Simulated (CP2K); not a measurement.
## NEXAFS of vinyl chloride from linear-response TDDFT

Wanted: line positions and strengths at the C K edge of vinyl chloride.

Calculated with CP2K 2026.2; linear-response TDDFT with core-valence separation, all-electron GAPW.

## Step 1: The starting structure

Bond lengths: C1–C2 1.333 Å, C2–Cl3 1.712 Å, C1–H4 1.085 Å, C1–H5 1.084 Å, C2–H6 1.083 Å. Angles: C1–C2–Cl3 122.8°, C1–C2–H6 124.4°, Cl3–C2–H6 112.9°, C2–C1–H4 121.6°, C2–C1–H5 120.6°, H4–C1–H5 117.8°.

## Step 2: Relaxing the start structure

The start structure is a rough guess, built from the bonding pattern.

Input file run.inp:

```
&GLOBAL
  PROJECT mol
  RUN_TYPE GEO_OPT
  PRINT_LEVEL LOW
  PREFERRED_DIAG_LIBRARY SCALAPACK
&END GLOBAL
&MOTION
  &GEO_OPT
    OPTIMIZER BFGS
    MAX_ITER 60
    MAX_FORCE 6.0E-4
    MAX_DR 6.0E-3
    RMS_DR 3.0E-3
  &END GEO_OPT
&END MOTION
&FORCE_EVAL
  &DFT
    BASIS_SET_FILE_NAME BASIS_MOLOPT_UZH
    POTENTIAL_FILE_NAME POTENTIAL_UZH
    CHARGE 0
    &MGRID
      CUTOFF 320
      REL_CUTOFF 40
    &END MGRID
    &SCF
      EPS_SCF 1.0E-6
      MAX_SCF 60
    &END SCF
    &XC
      &XC_FUNCTIONAL PBE
      &END XC_FUNCTIONAL
    &END XC
  &END DFT
  &SUBSYS
    &CELL
      ABC 11 11 11
      PERIODIC XYZ
    &END CELL
    &TOPOLOGY
      &CENTER_COORDINATES
      &END CENTER_COORDINATES
    &END TOPOLOGY
    &COORD
      C    -0.729200   -0.127800   -0.037500
      C     0.544400    0.258900    0.031600
      Cl    1.848300   -0.849300    0.068800
      H    -1.003100   -1.177200   -0.073900
      H    -1.528900    0.604400   -0.059100
      H     0.868600    1.291000    0.070000
    &END COORD
    &KIND C
      BASIS_SET TZV2P-MOLOPT-PBE-GTH-q4
      POTENTIAL GTH-PBE-q4
    &END KIND
    &KIND Cl
      BASIS_SET TZV2P-MOLOPT-PBE-GTH-q7
      POTENTIAL GTH-PBE-q7
    &END KIND
    &KIND H
      BASIS_SET TZV2P-MOLOPT-PBE-GTH-q1
      POTENTIAL GTH-PBE-q1
    &END KIND
  &END SUBSYS
&END FORCE_EVAL
```

On the command line:

```
OMP_NUM_THREADS=2 cp2k.psmp -i run.inp -o run.out
```

Numbers of over 12 decimals in the logs are rounded to 6 here.

The program printed:

```text
 [... set-up and first SCF ...]
    15 DIIS/Diag.  0.20E-06    0.7     0.00000020       -28.1139065305 -1.09E-12
  *** SCF run converged in    15 steps ***
  Electronic density on regular grids:        -17.9999999999        0.0000000001
  Core density on regular grids:               17.9999999985       -0.0000000015
  Total charge density on r-space grids:       -0.0000000014
  Total charge density g-space grids:          -0.0000000014
  Overlap energy of the core charge distribution:               2.0556e-06
[...]
Total charge density on r-space grids:       -0.0000000014
  Total charge density g-space grids:          -0.0000000014
  Overlap energy of the core charge distribution:               1.93235e-06
  Self energy of the core charge distribution:                -64.584019
  Core Hamiltonian energy:                                     17.450343
  Hartree energy:                                              26.424211
  Exchange-correlation energy:                                 -7.404886
  Total energy:                                               -28.114350
 ENERGY| Total FORCE_EVAL ( QS ) energy [hartree]            -28.114350
```

The job ended after 51 s (2 threads of Arm Neoverse V2, shared host; peak memory 0.72 GiB).

The optimisation converged. Bond lengths (Å): C1–C2 1.332, C2–Cl3 1.739, C–H 1.089.

## Step 3: C K edge, PBEh(45%), aug-pc-2

One atom of each bonding pattern is excited: C1 (bonded to C and 2 H) and C2 (bonded to C, Cl and H).

Input file run.inp:

```
&GLOBAL
  PROJECT mol
  RUN_TYPE ENERGY
  PRINT_LEVEL LOW
  PREFERRED_DIAG_LIBRARY SCALAPACK
&END GLOBAL
&FORCE_EVAL
  &DFT
    BASIS_SET_FILE_NAME EMSL_BASIS_SETS
    POTENTIAL_FILE_NAME POTENTIAL
    AUTO_BASIS RI_XAS MEDIUM
    CHARGE 0
    &MGRID
      CUTOFF 300
      REL_CUTOFF 50
      NGRIDS 5
    &END MGRID
    &QS
      METHOD GAPW
    &END QS
    &POISSON
      PERIODIC NONE
      PSOLVER WAVELET
    &END POISSON
    &SCF
      SCF_GUESS ATOMIC
      EPS_SCF 1.0E-07
      MAX_SCF 60
    &END SCF
    &XC
      &XC_FUNCTIONAL
        &HYB_GGA_XC_PBEH
          _BETA 0.45
        &END HYB_GGA_XC_PBEH
      &END XC_FUNCTIONAL
      &HF
        FRACTION 0.45
        &MEMORY
          MAX_MEMORY 3000
        &END MEMORY
      &END HF
    &END XC
    &XAS_TDP
      &DONOR_STATES
        DEFINE_EXCITED BY_INDEX
        ATOM_LIST 1 2
        STATE_TYPES 1s 1s
        N_SEARCH 7
        LOCALIZE
      &END DONOR_STATES
      TAMM_DANCOFF T
      N_EXCITED 30
      GRID C 150 200
      &KERNEL
        RI_REGION 3
        &XC_FUNCTIONAL
          &HYB_GGA_XC_PBEH
            _BETA 0.45
          &END HYB_GGA_XC_PBEH
        &END XC_FUNCTIONAL
        &EXACT_EXCHANGE
          FRACTION 0.45
        &END EXACT_EXCHANGE
      &END KERNEL
    &END XAS_TDP
    &LOCALIZE
    &END LOCALIZE
  &END DFT
  &SUBSYS
    &CELL
      ABC 12 12 12
      PERIODIC NONE
    &END CELL
    &TOPOLOGY
      &CENTER_COORDINATES
      &END CENTER_COORDINATES
    &END TOPOLOGY
    &COORD
      C    -0.733595   -0.133533   -0.036968
      C     0.538411    0.254793    0.030194
      Cl    1.877964   -0.853920    0.069618
      H    -1.019391   -1.183201   -0.073726
      H    -1.520016    0.620210   -0.057582
      H     0.856627    1.295651    0.068464
    &END COORD
    &KIND C
      BASIS_SET aug-pc-2
      POTENTIAL ALL
    &END KIND
    &KIND Cl
      BASIS_SET aug-pc-2
      POTENTIAL ALL
    &END KIND
    &KIND H
      BASIS_SET aug-pc-2
      POTENTIAL ALL
    &END KIND
  &END SUBSYS
&END FORCE_EVAL
```

The program printed:

```text
[banner, memory and clock lines left out]
 [... set-up lines ...]
 [... banner ...]
 TOTAL NUMBERS AND MAXIMUM NUMBERS
  Total number of            - Atomic kinds:                                   3
                             - Atoms:                                          6
                             - Shell sets:                                    66
                             - Shells:                                        71
                             - Primitive Cartesian functions:                112
                             - Cartesian basis functions:                    244
                             - Spherical basis functions:                    211
  Maximum angular momentum of the orbital basis functions:                     3
 SCF PARAMETERS         Density guess:                                    ATOMIC
                        max_scf:                                              60
                        max_scf_history:                                       0
                        max_diis:                                              4
                        eps_scf:                                        1.00E-07
                        eps_scf_history:                                0.00E+00
                        eps_diis:                                       1.00E-01
                        eps_eigval:                                     1.00E-05
                        level_shift [a.u.]:                             0.000000
                        Mixing method:                           DIRECT_P_MIXING
                        No outer SCF
 Extrapolation method: initial_guess
 Number of electrons:                                                         32
 Number of occupied orbitals:                                                 16
 Number of molecular orbitals:                                                16
 Number of orbital functions:                                                211
 Number of independent orbital functions:                                    211
 SCF WAVEFUNCTION OPTIMIZATION
  Step     Update method      Time    Convergence         Total energy    Change
     1 P_Mix/Diag. 0.40E+00   18.2     0.31740027      -538.5208010994 -5.39E+02
     2 P_Mix/Diag. 0.40E+00    3.0     0.28844661      -538.2397401505  2.81E-01
     3 P_Mix/Diag. 0.40E+00    2.5     0.19019611      -538.1236431096  1.16E-01
     4 P_Mix/Diag. 0.40E+00    2.6     0.12389474      -538.0739822664  4.97E-02
     5 P_Mix/Diag. 0.40E+00    2.5     0.09347259      -538.0516420418  2.23E-02
     6 DIIS/Diag.  0.49E-02    2.5     0.09160727      -538.0410158521  1.06E-02
     7 DIIS/Diag.  0.67E-03    2.5     0.00087552      -538.0292565327  1.18E-02
     8 DIIS/Diag.  0.11E-02    2.5     0.00264375      -538.0292540309  2.50E-06
     9 DIIS/Diag.  0.43E-03    2.5     0.00045918      -538.0292579750 -3.94E-06
    10 DIIS/Diag.  0.43E-04    2.6     0.00007810      -538.0292582153 -2.40E-07
    11 DIIS/Diag.  0.22E-04    2.5     0.00001644      -538.0292582180 -2.70E-09
    12 DIIS/Diag.  0.73E-05    2.5     0.00000591      -538.0292582183 -3.18E-10
    13 DIIS/Diag.  0.37E-05    2.5     0.00000207      -538.0292582184 -4.12E-11
    14 DIIS/Diag.  0.10E-05    2.5     0.00000122      -538.0292582184 -8.41E-12
    15 DIIS/Diag.  0.64E-06    2.5     0.00000044      -538.0292582184  1.14E-13
    16 DIIS/Diag.  0.12E-06    2.5     0.00000010      -538.0292582184  1.02E-12
    17 DIIS/Diag.  0.11E-06    2.5     0.00000007      -538.0292582184 -3.41E-13
  *** SCF run converged in    17 steps ***
  Electronic density on regular grids:        -19.3936348579       12.6063651421
  Core density on regular grids:               32.0000000000       -0.0000000000
  Hard and soft densities (Lebedev):         -229.7156984785     -217.1093335798
  Total Rho_soft + Rho1_hard - Rho1_soft      -31.9999997566
  Total charge density (r-space):               0.0000002434
  Total Rho_soft + Rho0_soft (g-space):         0.0000001983
  Overlap energy of the core charge distribution:               7.56322e-06
  Self energy of the core charge distribution:               -261.299342
  Core Hamiltonian energy:                                   -279.025431
  Hartree energy:                                              72.265709
  Exchange-correlation energy:                                 -4.953564
  Hartree-Fock Exchange energy:                               -17.516553
  GAPW| Exc from hard and soft atomic rho1:                   -17.496618
  GAPW| local Eh = 1 center integrals:                        -30.003467
  Total energy:                                              -538.029258
  !===========================================================================!
  !                              XAS TDP                                      !
  !    Starting TDDFPT driven X-rays absorption spectroscopy calculations     !
  !===========================================================================!
  # Create and initialize the XAS_TDP environment
 LOCALIZE| The spread relative to a set of orbitals is computed
 LOCALIZE| Orbitals to be localized: Those with index between          1 and        7
 LOCALIZE| Spread defined by the Berry phase operator
 LOCALIZE| Optimal unitary transformation generated by Jacobi algorithm
  XAS_TDP| Reference calculation: Restricted Closed-Shell Kohn-Sham
  XAS_TDP| Tamm-Dancoff Approximation (TDA): On
  XAS_TDP| Transition Dipole Representation: VELOCITY
  XAS_TDP| EPS_PGF_XAS: 1.0E-05 (= EPS_PGF_ORB)
  XAS_TDP| EPS_FILTER: 1.0E-10
  XAS_TDP| Radial Grid(s) Info: Kind,  na,  nr
                                   C, 150, 200
  XAS_TDP| RI Region's Radius:  3.00 Ang
  XAS_TDP| XC Kernel Functional(s) used for the kernel:
 [... set-up lines ...]
  XAS_TDP| Exact Exchange Kernel: Yes
  EXACT_EXCHANGE| Scale: 0.450
  EXACT_EXCHANGE| Potential : Coulomb
  EXACT_EXCHANGE| EPS_SCREENING: 1.0E-08
  XAS_TDP| Overlap matrix occupation:  1.00
  # Localizing core orbitals for better identification
    Spread Functional     sum_in -w_i ln(|z_in|^2)    sum_in w_i(1-|z_in|^2)
                          sum_in w_i(1-|z_in|^2)/n
    Initial Spread (Berry) :                 1.0612261739        1.0583866830
                                             0.1511980976
    Localization by iterative Jacobi rotation
    Localization  for spin   1 converged in   5531 iterations
    Spread Functional     sum_in -w_i ln(|z_in|^2)    sum_in w_i(1-|z_in|^2)
                          sum_in w_i(1-|z_in|^2)/n
    Total Spread (Berry) :                   0.8818778927        0.8801708683
                                             0.1257386955
  # Diagonalize localized MOs wrt the KS matrix in the subspace of each excited
    atom for better donor state identification.
  # Assign the relevant subset of the    7  lowest energy MOs to excited atoms
                    Associated    Associated        Distance to   MO spread (Ang^2)
  Spin  MO index    atom index     atom kind    MO center (Ang)   -w_i ln(|z_ij|^2)
     1         2             2             C          1.208E-04           2.766E-02
     1         3             1             C          9.212E-06           2.768E-02
  # Integrating the xc kernel on the atomic grids ...
      Excited atom, natoms in RI_REGION:
                 1                    6
                 2                    6
  # Computing the RI 3-center Coulomb integrals ...
  # Computing the RI 3-center Exchange integrals for batch    1(/   1) of 2 atoms of kind: C
  # Start of calculations for donor state of type 1s for atom   1 of kind C
    The following localized MO(s) have been associated with the donor state(s)
    based on the overlap with the components of a minimal STO basis:
                                             Spin   MO index     overlap(sum)
                                                1          3          0.99758
    The next best overlap for spin 1 is 0.00000 for MO with index    1
    Mulliken population analysis retricted to the associated MO(s) yields:
                                                  Spin  MO index     charge
                                                     1         3      0.998
    Calculations done:
    First singlet XAS excitation energy (eV):                280.669259
  # Start of calculations for donor state of type 1s for atom   2 of kind C
    The following localized MO(s) have been associated with the donor state(s)
    based on the overlap with the components of a minimal STO basis:
                                             Spin   MO index     overlap(sum)
                                                1          2          0.99881
    The next best overlap for spin 1 is 0.00000 for MO with index    1
    Mulliken population analysis retricted to the associated MO(s) yields:
                                                  Spin  MO index     charge
                                                     1         2      0.999
    Calculations done:
    First singlet XAS excitation energy (eV):                281.990795
  !===========================================================================!
  !     End of TDDFPT driven X-rays absorption spectroscopy calculations      !
  !===========================================================================!
 ENERGY| Total FORCE_EVAL ( QS ) energy [hartree]           -538.029258
```

Elapsed: 75 s, on 2 threads; peak memory 2.5 GiB; 2.2 min of CPU time.

211 basis functions. The leading line of an atom is its first one with 35 % of the strongest within 2.5 eV of its lowest line over the strength cut. The first lines with a strength over 0.0015, states within 0.01 eV together:

```
                      atom  energy (eV)  states  strength, one atom
  C1 (bonded to C and 2 H)       280.67       1              0.0528
                                 284.03       1              0.0077
                                 284.24       1              0.0170
                                 284.83       1              0.0017
                                 285.24       1              0.0025
                                 285.33       1              0.0049
                                 286.06       1              0.0039
C2 (bonded to C, Cl and H)       281.99       1              0.0578
                                 283.86       1              0.0529
                                 285.46       1              0.0124
                                 286.43       1              0.0017
                                 287.46       1              0.0059
                                 287.70       1              0.0023
                                 289.27       1              0.0020
```

On this uncorrected scale the thresholds (GW2X ionisation energy less its shift, from the run below) lie at C1 286.1 and C2 287.6 eV; lines above them are discretised continuum.

Broadened with Gaussians of full width 0.5 eV, alike atoms added (oscillator strength per eV; rows of zeros left out):

```
E (eV)    sum     C1     C2
280.00  0.001  0.001  0.000
280.25  0.014  0.014  0.000
280.50  0.072  0.072  0.000
280.75  0.092  0.092  0.000
281.00  0.030  0.030  0.000
281.25  0.003  0.002  0.000
281.50  0.008  0.000  0.008
281.75  0.057  0.000  0.057
282.00  0.108  0.000  0.108
282.25  0.052  0.000  0.052
282.50  0.006  0.000  0.006
283.25  0.002  0.000  0.002
283.50  0.024  0.001  0.024
283.75  0.095  0.008  0.086
284.00  0.111  0.031  0.080
284.25  0.059  0.040  0.019
284.50  0.019  0.017  0.001
284.75  0.005  0.005  0.000
285.00  0.010  0.008  0.002
285.25  0.028  0.014  0.014
285.50  0.032  0.009  0.023
285.75  0.014  0.005  0.010
286.00  0.012  0.011  0.001
286.25  0.018  0.016  0.002
286.50  0.019  0.016  0.003
286.75  0.011  0.008  0.003
287.00  0.010  0.006  0.004
287.25  0.016  0.007  0.008
287.50  0.021  0.006  0.015
287.75  0.016  0.004  0.012
288.00  0.016  0.009  0.007
288.25  0.021  0.018  0.003
288.50  0.014  0.012  0.002
288.75  0.013  0.010  0.003
289.00  0.026  0.021  0.004
289.25  0.022  0.017  0.005
289.50  0.016  0.010  0.006
289.75  0.036  0.019  0.017
290.00  0.048  0.024  0.023
290.25  0.028  0.015  0.013
290.50  0.014  0.008  0.007
```

## Step 4: GW2X correction, C K edge

Changed: GW2X switched on. The orbitals of the earlier run with this functional and basis are copied in, so most of the SCF is skipped.

Edit run.inp of step 3 so:

```diff
@@ -25,3 +25,3 @@
     &SCF
-      SCF_GUESS ATOMIC
+      SCF_GUESS RESTART
       EPS_SCF 1.0E-07
@@ -64,2 +64,4 @@
       &END KERNEL
+      &GW2X
+      &END GW2X
     &END XAS_TDP
```

The program printed:

```text
 [... SCF ...]
 Total energy:                                              -538.029258
 [...]
  # Start of calculations for donor state of type 1s for atom   1 of kind C
    The following localized MO(s) have been associated with the donor state(s)
    based on the overlap with the components of a minimal STO basis:
                                             Spin   MO index     overlap(sum)
                                                1          3          0.99758
    The next best overlap for spin 1 is 0.00000 for MO with index    1
    Mulliken population analysis retricted to the associated MO(s) yields:
                                                  Spin  MO index     charge
                                                     1         3      0.998
    - GW2X correction for donor MO with spin  1 and MO index    3:
                             iteration                convergence (eV)
                                     1                       11.687847
                                     2                        2.138424
                                     3                        0.028052
                                     4                        0.000004
      Final GW2X shift for this donor MO (eV):   5.206537
    Calculations done:
    First singlet XAS excitation energy (eV):                285.875797
    Ionization potentials for XPS (GW2X):                    291.334416
  # Start of calculations for donor state of type 1s for atom   2 of kind C
    The following localized MO(s) have been associated with the donor state(s)
    based on the overlap with the components of a minimal STO basis:
                                             Spin   MO index     overlap(sum)
                                                1          2          0.99881
    The next best overlap for spin 1 is 0.00000 for MO with index    1
    Mulliken population analysis retricted to the associated MO(s) yields:
                                                  Spin  MO index     charge
                                                     1         2      0.999
    - GW2X correction for donor MO with spin  1 and MO index    2:
                             iteration                convergence (eV)
                                     1                       11.900755
                                     2                        2.231309
                                     3                        0.031143
                                     4                        0.000005
      Final GW2X shift for this donor MO (eV):   4.891061
    Calculations done:
    First singlet XAS excitation energy (eV):                286.881855
    Ionization potentials for XPS (GW2X):                    292.502695
  !===========================================================================!
  !     End of TDDFPT driven X-rays absorption spectroscopy calculations      !
  !===========================================================================!
 ENERGY| Total FORCE_EVAL ( QS ) energy [hartree]           -536.988197
```

It took 38 s on 2 threads; peak memory 2.8 GiB.

The closing ENERGY line (-536.988 Ha) differs from the SCF total energy (-538.029 Ha); it is printed after the GW2X step and isn't used here.

Against PBEh(45%) in aug-pc-2, the leading lines move by +5.21 eV (C1, to 285.88) and +4.89 eV (C2, to 286.88).

| atom | GW2X shift (eV) | core ionisation energy (eV) | leading line (eV) | term value (eV) |
| --- | --- | --- | --- | --- |
| C1 | 5.21 | 291.33 | 285.88 | 5.45 |
| C2 | 4.89 | 292.50 | 286.88 | 5.62 |

(Continued in part 2 of 2.)

[Banner, clock and machine lines of the logs are left out without a mark of their own.]

[Logs are printed without paths, hosts, clocks, repeated set-up lines and the standing remarks that a program may print on its own settings, such as how far it seeks lower states.]

[Hosts, paths, dates, database ids (printed as entryN), source tags and the programs' standing remarks are cut or masked in the printed files.]
